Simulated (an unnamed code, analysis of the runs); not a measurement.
# From contact to tunnelling in a linear C chain, part 3 of 4

Aim: how does the conductance of a linear C chain fall as one bond is opened?

unnamed code; DFT PBEsol, plane waves, PAW; relaxation of a chain's period (the session's first sound run).

So far, transmission at the energy nearest the Fermi level, one spin: step 4 (transmission between the leads, stretch of the bond -0.2 Å …) 1.87; step 5 (stretch of the bond 0.3 Å) 1.70. Also conductance of the lead as this run defines it (G₀): step 3 (bands of the perfect wire) 2.00.

## Step 7: The open system, stretch of the bond 0.7 Å, k-mesh 1×1×6

This step: DFT PBEsol, plane waves, PAW; transmission of a junction in a chain (unnamed code).

The bond is now opened by 0.7 Å, the other bonds kept.

The cell differs from the one that the last finished run ended in (c 20.798 → 21.198 Å).

File input.yaml:

```yaml
crystal:
  lattice:
    - [7.5, 0.0, 0.0]
    - [0.0, 7.5, 0.0]
    - [0.0, 0.0, 21.1980740246]
  atoms:
    - { symbol: C, position: [0.5, 0.5, 0.0] }
    - { symbol: C, position: [0.5, 0.5, 0.060436133] }
    - { symbol: C, position: [0.5, 0.5, 0.120872267] }
    - { symbol: C, position: [0.5, 0.5, 0.1813084] }
    - { symbol: C, position: [0.5, 0.5, 0.241744533] }
    - { symbol: C, position: [0.5, 0.5, 0.302180666] }
    - { symbol: C, position: [0.5, 0.5, 0.3626168] }
    - { symbol: C, position: [0.5, 0.5, 0.423052933] }
    - { symbol: C, position: [0.5, 0.5, 0.516510934] }
    - { symbol: C, position: [0.5, 0.5, 0.576947067] }
    - { symbol: C, position: [0.5, 0.5, 0.6373832] }
    - { symbol: C, position: [0.5, 0.5, 0.697819334] }
    - { symbol: C, position: [0.5, 0.5, 0.758255467] }
    - { symbol: C, position: [0.5, 0.5, 0.8186916] }
    - { symbol: C, position: [0.5, 0.5, 0.879127733] }
    - { symbol: C, position: [0.5, 0.5, 0.939563867] }
kpoints:
  mp_grid: { grid: [1, 1, 6] }
scf:
  occupations: { method: fermi_dirac, width: 0.05 }
hamiltonian:
  xc: pbesol
output:
  transmission:
    e_range: [-2, 2]
    de: 0.035
    kmesh: [1, 1]
    reduced_basis: true
    leads: [[15, 0]]
  dos: { projected: true, e_range: [-4, 3] }
  write_potential: true
  write_density: true
  volumetric_format: npy
```

Launch:

```bash
> dft run input.yaml --threads 4 --pin off --max-ram 8192MiB --backend cpu --events-out ev --progress --plain --runs-dir out
```

Numbers of over 12 decimals in the logs are rounded to 6 here.

The log of the run:

```text
[...]
Crystal: 16 atoms, lattice volume = 1192.392 Å³
Basis set: ecut = 420 eV, 23287 PW (Γ)
Bands: 48, of which v1, the nominal top of the filled ones, is band 32 counted from 1 (31 counted from 0)
Symmetry: 16 space group operations
[...]
k-points: 4 of 6
[...]
basis      : 497 plane waves across, 27 finite elements along
  points     : 1, standing for a mesh of 1 x 1
[...]
filled         : 47.8 meV over the level at which it is neutral
    channels       : 2.000000e0 a spin
[...]
junction   : crystal 0 to crystal 0, -0.11 to 19.81 Å
    transmission   : 8.070944e-1 a spin
[...]
conductance    : 1.1116e14 S/m² at 300 K (1.1116e14 on every other energy)
[...]
resistance     : 5.3664e-3 Ω µm² beyond half of each lead's own
[key lines of the parts left out:]
SCF converged after 10 iterations
Free energy (F): -3924.520669 eV
Fermi energy:    -3.927648 eV
```

It took 12 s on 4 threads of AMD EPYC 9R14 (Zen 4), shared host; peak memory 1.7 GiB; 42 s of CPU time.

The conductance is 0.807 G₀, with 2 channels a spin open in the lead. The conductance is 0.47 times that of the last run that gave one. The lead's Hamiltonian steps by 3.8 meV, which the program lets pass, though it counts in the error estimate.

## Step 8: Transmission, stretch of the bond 1.2 Å, k-mesh 1×1×6

The bond is now opened by 1.2 Å, the other bonds kept.

The cell differs from the one that the last finished run ended in (c 21.198 → 21.698 Å).

input.yaml, the sections that differ from step 7:

```yaml
crystal:
  lattice:
    - [7.5, 0.0, 0.0]
    - [0.0, 7.5, 0.0]
    - [0.0, 0.0, 21.6980740246]
  atoms:
    - { symbol: C, position: [0.5, 0.5, 0.0] }
    - { symbol: C, position: [0.5, 0.5, 0.059043472] }
    - { symbol: C, position: [0.5, 0.5, 0.118086944] }
    - { symbol: C, position: [0.5, 0.5, 0.177130416] }
    - { symbol: C, position: [0.5, 0.5, 0.236173888] }
    - { symbol: C, position: [0.5, 0.5, 0.29521736] }
    - { symbol: C, position: [0.5, 0.5, 0.354260832] }
    - { symbol: C, position: [0.5, 0.5, 0.413304304] }
    - { symbol: C, position: [0.5, 0.5, 0.527652224] }
    - { symbol: C, position: [0.5, 0.5, 0.586695696] }
    - { symbol: C, position: [0.5, 0.5, 0.645739168] }
    - { symbol: C, position: [0.5, 0.5, 0.70478264] }
    - { symbol: C, position: [0.5, 0.5, 0.763826112] }
    - { symbol: C, position: [0.5, 0.5, 0.822869584] }
    - { symbol: C, position: [0.5, 0.5, 0.881913056] }
    - { symbol: C, position: [0.5, 0.5, 0.940956528] }
# kpoints, scf, hamiltonian, output: as in step 7
```

The log of the run:

```text
[...]
Crystal: 16 atoms, lattice volume = 1220.517 Å³
Basis set: ecut = 420 eV, 23921 PW (Γ)
Bands: 48, of which v1, the nominal top of the filled ones, is band 32 counted from 1 (31 counted from 0)
Symmetry: 16 space group operations
[...]
k-points: 4 of 6
[...]
points     : 1, standing for a mesh of 1 x 1
[...]
filled         : 191.4 meV under the level at which it is neutral
    channels       : 2.000000e0 a spin
[...]
junction   : crystal 0 to crystal 0, -0.11 to 20.31 Å
    transmission   : 1.168479e-1 a spin
[...]
conductance    : 1.6109e13 S/m² at 300 K (1.6111e13 on every other energy)
[...]
resistance     : 5.8447e-2 Ω µm² beyond half of each lead's own
[key lines of the parts left out:]
SCF converged after 14 iterations
Free energy (F): -3922.523887 eV
Fermi energy:    -4.402173 eV
```

The job ended after 13 s (4 threads; peak memory 1.8 GiB; 47 s of CPU time).

The conductance is 0.117 G₀, with 2 channels a spin open in the lead. The conductance is 0.14 times that of the last run that gave one. The lead's Hamiltonian steps by 2.8 meV, which the program lets pass, though it counts in the error estimate.

## Step 9: Transmission, stretch of the bond 1.8 Å, k-mesh 1×1×6

The bond is now opened by 1.8 Å, the other bonds kept.

The cell differs from the one that the last finished run ended in (c 21.698 → 22.298 Å).

File input.yaml:

```yaml
crystal:
  lattice:
    - [7.5, 0.0, 0.0]
    - [0.0, 7.5, 0.0]
    - [0.0, 0.0, 22.2980740246]
  atoms:
    - { symbol: C, position: [0.5, 0.5, 0.0] }
    - { symbol: C, position: [0.5, 0.5, 0.057454721] }
    - { symbol: C, position: [0.5, 0.5, 0.114909442] }
    - { symbol: C, position: [0.5, 0.5, 0.172364164] }
    - { symbol: C, position: [0.5, 0.5, 0.229818885] }
    - { symbol: C, position: [0.5, 0.5, 0.287273606] }
    - { symbol: C, position: [0.5, 0.5, 0.344728327] }
    - { symbol: C, position: [0.5, 0.5, 0.402183048] }
    - { symbol: C, position: [0.5, 0.5, 0.54036223] }
    - { symbol: C, position: [0.5, 0.5, 0.597816952] }
    - { symbol: C, position: [0.5, 0.5, 0.655271673] }
    - { symbol: C, position: [0.5, 0.5, 0.712726394] }
    - { symbol: C, position: [0.5, 0.5, 0.770181115] }
    - { symbol: C, position: [0.5, 0.5, 0.827635836] }
    - { symbol: C, position: [0.5, 0.5, 0.885090558] }
    - { symbol: C, position: [0.5, 0.5, 0.942545279] }
kpoints:
  mp_grid: { grid: [1, 1, 6] }
scf:
  occupations: { method: fermi_dirac, width: 0.05 }
hamiltonian:
  xc: pbesol
output:
  transmission:
    e_range: [-2, 2]
    de: 0.035
    kmesh: [1, 1]
    reduced_basis: true
    leads: [[15, 0]]
  dos: { projected: true, e_range: [-4, 3] }
  write_potential: true
  write_density: true
  volumetric_format: npy
  elf: true
```

The log of the run:

```text
[...]
Crystal: 16 atoms, lattice volume = 1254.267 Å³
Basis set: ecut = 420 eV, 24571 PW (Γ)
Bands: 48, of which v1, the nominal top of the filled ones, is band 32 counted from 1 (31 counted from 0)
Symmetry: 16 space group operations
[...]
k-points: 4 of 6
[...]
points     : 1, standing for a mesh of 1 x 1
[...]
filled         : 69.4 meV under the level at which it is neutral
    channels       : 2.000000e0 a spin
[...]
junction   : crystal 0 to crystal 0, -0.11 to 20.91 Å
    transmission   : 8.777871e-3 a spin
[...]
conductance    : 1.2110e12 S/m² at 300 K (1.2113e12 on every other energy)
[...]
resistance     : 8.2211e-1 Ω µm² beyond half of each lead's own
[key lines of the parts left out:]
SCF converged after 15 iterations
Free energy (F): -3922.516954 eV
Fermi energy:    -4.530865 eV
```

It took 14 s on 4 threads; peak memory 1.8 GiB; 48 s of CPU time.

Transmission, one spin against energy, zero at the Fermi level:

| energy (eV) | transmission, one spin |
| --- | --- |
| -2.000 | 0.00137 |
| -1.790 | 0.00171 |
| -1.615 | 0.00207 |
| -1.405 | 0.00261 |
| -1.195 | 0.00329 |
| -0.985 | 0.00412 |
| -0.810 | 0.00492 |
| -0.600 | 0.00597 |
| -0.390 | 0.00705 |
| -0.215 | 0.00789 |
| -0.005 | 0.00878 |
| 0.205 | 0.00947 |
| 0.415 | 0.00998 |
| 0.590 | 0.0103 |
| 0.800 | 0.0106 |
| 1.010 | 0.0108 |
| 1.185 | 0.0111 |
| 1.395 | 0.0114 |
| 1.605 | 0.0119 |
| 1.815 | 0.0125 |

The conductance is 0.00879 G₀, with 2 channels a spin open in the lead. The conductance is 0.075 times that of the last run that gave one. The lead's Hamiltonian steps by 8.4 meV, which the program lets pass, though it counts in the error estimate.

## Step 10: Conductance and thermopower from T(E)

This step: Landauer integrals over the computed T(E), interpolated linearly between its energies (analysis of the runs above).

This step gave:

```
conductance at 300 K, interpolated from T(E) : 0.008791 G₀
thermopower at 300 K                         : -3.123 μV/K
Lorenz number over L0                        : 0.9973
```

T(E) held rigid; rough near sharp steps of T(E). Conductance at 300 K against shift of the leads' level:

| shift of the leads' level (eV) | conductance at 300 K (G₀) |
| --- | --- |
| -1.65 | 0.00200 |
| -1.55 | 0.00223 |
| -1.45 | 0.00249 |
| -1.40 | 0.00263 |
| -1.30 | 0.00293 |
| -1.20 | 0.00327 |
| -1.10 | 0.00365 |
| -1.05 | 0.00385 |
| -0.95 | 0.00428 |
| -0.85 | 0.00473 |
| -0.75 | 0.00521 |
| -0.65 | 0.00572 |
| -0.60 | 0.00597 |
| -0.50 | 0.00648 |
| -0.40 | 0.00699 |
| -0.30 | 0.00749 |
| -0.20 | 0.00796 |
| -0.15 | 0.00818 |
| -0.05 | 0.00860 |
| 0.05 | 0.00897 |
| 0.15 | 0.00930 |
| 0.20 | 0.00945 |
| 0.30 | 0.00972 |
| 0.40 | 0.00994 |
| 0.50 | 0.0101 |
| 0.60 | 0.0103 |
| 0.65 | 0.0104 |
| 0.75 | 0.0105 |
| 0.85 | 0.0106 |
| 0.95 | 0.0107 |
| 1.05 | 0.0109 |
| 1.10 | 0.0109 |
| 1.20 | 0.0111 |
| 1.30 | 0.0112 |
| 1.40 | 0.0114 |
| 1.45 | 0.0115 |
| 1.55 | 0.0117 |
| 1.65 | 0.0120 |

T(E) held rigid; rough near sharp steps of T(E). The thermopower at 300 K by shift of the leads' level:

shift of the leads' level (eV), thermopower at 300 K (μV/K) and a bar from the least value:
```
     -1.6      -8.02 
     -1.4      -8.09 
     -1.2      -8.00 
     -1.0      -7.68 ##
     -0.8      -7.11 ####
     -0.6      -6.28 #######
     -0.4      -5.27 ############
     -0.2      -4.18 ################
      0.0      -3.12 #####################
      0.2      -2.21 ########################
      0.4      -1.52 ###########################
      0.6      -1.08 #############################
      0.8      -0.86 ##############################
      1.0      -0.85 ##############################
      1.2      -0.99 #############################
      1.4      -1.23 ############################
      1.6      -1.52 ###########################
```

The two levels move by half the bias each and T(E) is held rigid. The current from the zero-bias T(E) by bias:

| bias (V) | current from the zero-bias T(E) (μA) |
| --- | --- |
| 0.000 | 0 |
| 0.100 | 0.0681 |
| 0.200 | 0.136 |
| 0.300 | 0.204 |
| 0.400 | 0.272 |
| 0.500 | 0.339 |
| 0.600 | 0.406 |
| 0.700 | 0.472 |
| 0.800 | 0.538 |
| 0.900 | 0.603 |
| 1.000 | 0.668 |
| 1.100 | 0.732 |
| 1.200 | 0.795 |
| 1.300 | 0.858 |
| 1.400 | 0.920 |
| 1.500 | 0.981 |
| 1.600 | 1.04 |
| 1.700 | 1.10 |
| 1.800 | 1.16 |
| 1.900 | 1.22 |
| 2.000 | 1.28 |

The thermopower is -3.12 μV/K. The Lorenz ratio is 1.00, where the Wiedemann-Franz law gives 1. Moving the level by up to 0.1 eV either way gives -3.6 to -2.6 μV/K.

## Step 11: The open system, stretch of the bond 2.5 Å, k-mesh 1×1×6

This step: DFT PBEsol, plane waves, PAW; transmission of a junction in a chain (unnamed code).

The bond is now opened by 2.5 Å, the other bonds kept.

The cell differs from the one that the last finished run ended in (c 22.298 → 22.998 Å).

File input.yaml:

```yaml
crystal:
  lattice:
    - [7.5, 0.0, 0.0]
    - [0.0, 7.5, 0.0]
    - [0.0, 0.0, 22.9980740246]
  atoms:
    - { symbol: C, position: [0.5, 0.5, 0.0] }
    - { symbol: C, position: [0.5, 0.5, 0.055705953] }
    - { symbol: C, position: [0.5, 0.5, 0.111411906] }
    - { symbol: C, position: [0.5, 0.5, 0.167117858] }
    - { symbol: C, position: [0.5, 0.5, 0.222823811] }
    - { symbol: C, position: [0.5, 0.5, 0.278529764] }
    - { symbol: C, position: [0.5, 0.5, 0.334235717] }
    - { symbol: C, position: [0.5, 0.5, 0.38994167] }
    - { symbol: C, position: [0.5, 0.5, 0.554352377] }
    - { symbol: C, position: [0.5, 0.5, 0.61005833] }
    - { symbol: C, position: [0.5, 0.5, 0.665764283] }
    - { symbol: C, position: [0.5, 0.5, 0.721470236] }
    - { symbol: C, position: [0.5, 0.5, 0.777176189] }
    - { symbol: C, position: [0.5, 0.5, 0.832882142] }
    - { symbol: C, position: [0.5, 0.5, 0.888588094] }
    - { symbol: C, position: [0.5, 0.5, 0.944294047] }
kpoints:
  mp_grid: { grid: [1, 1, 6] }
scf:
  occupations: { method: fermi_dirac, width: 0.05 }
hamiltonian:
  xc: pbesol
output:
  transmission:
    e_range: [-2, 2]
    de: 0.035
    kmesh: [1, 1]
    reduced_basis: true
    leads: [[15, 0]]
  dos: { projected: true, e_range: [-4, 3] }
  write_potential: true
  write_density: true
  volumetric_format: npy
```

The log of the run:

```text
[...]
Crystal: 16 atoms, lattice volume = 1293.642 Å³
Basis set: ecut = 420 eV, 25349 PW (Γ)
Bands: 48, of which v1, the nominal top of the filled ones, is band 32 counted from 1 (31 counted from 0)
Symmetry: 16 space group operations
[...]
k-points: 4 of 6
[...]
basis      : 497 plane waves across, 29 finite elements along
  points     : 1, standing for a mesh of 1 x 1
[...]
filled         : 40.5 meV under the level at which it is neutral
    channels       : 2.000000e0 a spin
[...]
junction   : crystal 0 to crystal 0, -0.11 to 21.61 Å
    transmission   : 6.239138e-4 a spin
[...]
conductance    : 8.6147e10 S/m² at 300 K (8.6174e10 on every other energy)
[...]
resistance     : 1.1604e1 Ω µm² beyond half of each lead's own
[key lines of the parts left out:]
SCF converged after 13 iterations
Free energy (F): -3922.628589 eV
Fermi energy:    -4.657356 eV
```

The job ended after 13 s (4 threads; peak memory 1.9 GiB).

The conductance is 6.3e-4 G₀, with 2 channels a spin open in the lead. The conductance is 0.071 times that of the last run that gave one. The lead's Hamiltonian steps by 10.5 meV, which the program lets pass, though it counts in the error estimate.

## Step 12: Transmission between the leads, stretch of the bond 3.3 Å, k-mesh 1×1×6

The bond is now opened by 3.3 Å, the other bonds kept.

The cell differs from the one that the last finished run ended in (c 22.998 → 23.798 Å).

input.yaml, the sections that differ from step 11:

```yaml
crystal:
  lattice:
    - [7.5, 0.0, 0.0]
    - [0.0, 7.5, 0.0]
    - [0.0, 0.0, 23.7980740246]
  atoms:
    - { symbol: C, position: [0.5, 0.5, 0.0] }
    - { symbol: C, position: [0.5, 0.5, 0.053833332] }
    - { symbol: C, position: [0.5, 0.5, 0.107666665] }
    - { symbol: C, position: [0.5, 0.5, 0.161499997] }
    - { symbol: C, position: [0.5, 0.5, 0.215333329] }
    - { symbol: C, position: [0.5, 0.5, 0.269166661] }
    - { symbol: C, position: [0.5, 0.5, 0.322999994] }
    - { symbol: C, position: [0.5, 0.5, 0.376833326] }
    - { symbol: C, position: [0.5, 0.5, 0.569333342] }
    - { symbol: C, position: [0.5, 0.5, 0.623166674] }
    - { symbol: C, position: [0.5, 0.5, 0.677000006] }
    - { symbol: C, position: [0.5, 0.5, 0.730833339] }
    - { symbol: C, position: [0.5, 0.5, 0.784666671] }
    - { symbol: C, position: [0.5, 0.5, 0.838500003] }
    - { symbol: C, position: [0.5, 0.5, 0.892333335] }
    - { symbol: C, position: [0.5, 0.5, 0.946166668] }
# kpoints, scf, hamiltonian, output: as in step 11
```

The log of the run:

```text
[...]
Crystal: 16 atoms, lattice volume = 1338.642 Å³
Basis set: ecut = 420 eV, 26175 PW (Γ)
Bands: 48, of which v1, the nominal top of the filled ones, is band 32 counted from 1 (31 counted from 0)
Symmetry: 16 space group operations
[...]
k-points: 4 of 6
[...]
basis      : 497 plane waves across, 30 finite elements along
  points     : 1, standing for a mesh of 1 x 1
[...]
filled         : 40.6 meV under the level at which it is neutral
    channels       : 2.000000e0 a spin
[...]
junction   : crystal 0 to crystal 0, -0.11 to 22.41 Å
    transmission   : 3.879513e-5 a spin
[...]
conductance    : 5.3613e9 S/m² at 300 K (5.3635e9 on every other energy)
[...]
resistance     : 1.8652e2 Ω µm² beyond half of each lead's own
[key lines of the parts left out:]
SCF converged after 13 iterations
Free energy (F): -3922.660400 eV
Fermi energy:    -4.765518 eV
```

Wall time 14 s (4 threads); peak memory 1.9 GiB.

The conductance is 3.9e-5 G₀, with 2 channels a spin open in the lead. The conductance is 0.062 times that of the last run that gave one. The lead's Hamiltonian steps by 10.8 meV, which the program lets pass, though it counts in the error estimate.

## Step 13: Transmission between the leads, stretch of the bond 4.2 Å, k-mesh 1×1×5

The bond is now opened by 4.2 Å, the other bonds kept.

The cell differs from the one that the last finished run ended in (c 23.798 → 24.698 Å).

input.yaml, the sections that differ from step 12:

```yaml
crystal:
  lattice:
    - [7.5, 0.0, 0.0]
    - [0.0, 7.5, 0.0]
    - [0.0, 0.0, 24.6980740246]
  atoms:
    - { symbol: C, position: [0.5, 0.5, 0.0] }
    - { symbol: C, position: [0.5, 0.5, 0.051871641] }
    - { symbol: C, position: [0.5, 0.5, 0.103743282] }
    - { symbol: C, position: [0.5, 0.5, 0.155614923] }
    - { symbol: C, position: [0.5, 0.5, 0.207486564] }
    - { symbol: C, position: [0.5, 0.5, 0.259358204] }
    - { symbol: C, position: [0.5, 0.5, 0.311229845] }
    - { symbol: C, position: [0.5, 0.5, 0.363101486] }
    - { symbol: C, position: [0.5, 0.5, 0.585026873] }
    - { symbol: C, position: [0.5, 0.5, 0.636898514] }
    - { symbol: C, position: [0.5, 0.5, 0.688770155] }
    - { symbol: C, position: [0.5, 0.5, 0.740641796] }
    - { symbol: C, position: [0.5, 0.5, 0.792513436] }
    - { symbol: C, position: [0.5, 0.5, 0.844385077] }
    - { symbol: C, position: [0.5, 0.5, 0.896256718] }
    - { symbol: C, position: [0.5, 0.5, 0.948128359] }
kpoints:
  mp_grid: { grid: [1, 1, 5] }
# scf, hamiltonian, output: as in step 12
```

The log of the run:

```text
[...]
Crystal: 16 atoms, lattice volume = 1389.267 Å³
Basis set: ecut = 420 eV, 27115 PW (Γ)
Bands: 48, of which v1, the nominal top of the filled ones, is band 32 counted from 1 (31 counted from 0)
Symmetry: 16 space group operations
[...]
k-points: 3 of 5
[...]
basis      : 497 plane waves across, 31 finite elements along
  points     : 1, standing for a mesh of 1 x 1
[...]
filled         : 41.1 meV under the level at which it is neutral
    channels       : 2.000000e0 a spin
[...]
junction   : crystal 0 to crystal 0, -0.11 to 23.31 Å
    transmission   : 1.834857e-6 a spin
[...]
conductance    : 2.5383e8 S/m² at 300 K (2.5397e8 on every other energy)
[...]
resistance     : 3.9396e3 Ω µm² beyond half of each lead's own
[key lines of the parts left out:]
SCF converged after 13 iterations
Free energy (F): -3922.671634 eV
Fermi energy:    -4.869678 eV
```

The job ended after 14 s (4 threads; peak memory 1.7 GiB; 50 s of CPU time).

The conductance is 1.8e-6 G₀, with 2 channels a spin open in the lead. The conductance is 0.047 times that of the last run that gave one. The lead's Hamiltonian steps by 11.0 meV, which the program lets pass, though it counts in the error estimate.

(Continued in part 4 of 4.)

[Logs are printed without paths, hosts, clocks, repeated set-up lines and the standing remarks that a program may print on its own settings, such as how far it seeks lower states.]

[Hosts, paths, dates, database ids (printed as entryN), source tags and the programs' standing remarks are cut or masked in the printed files.]
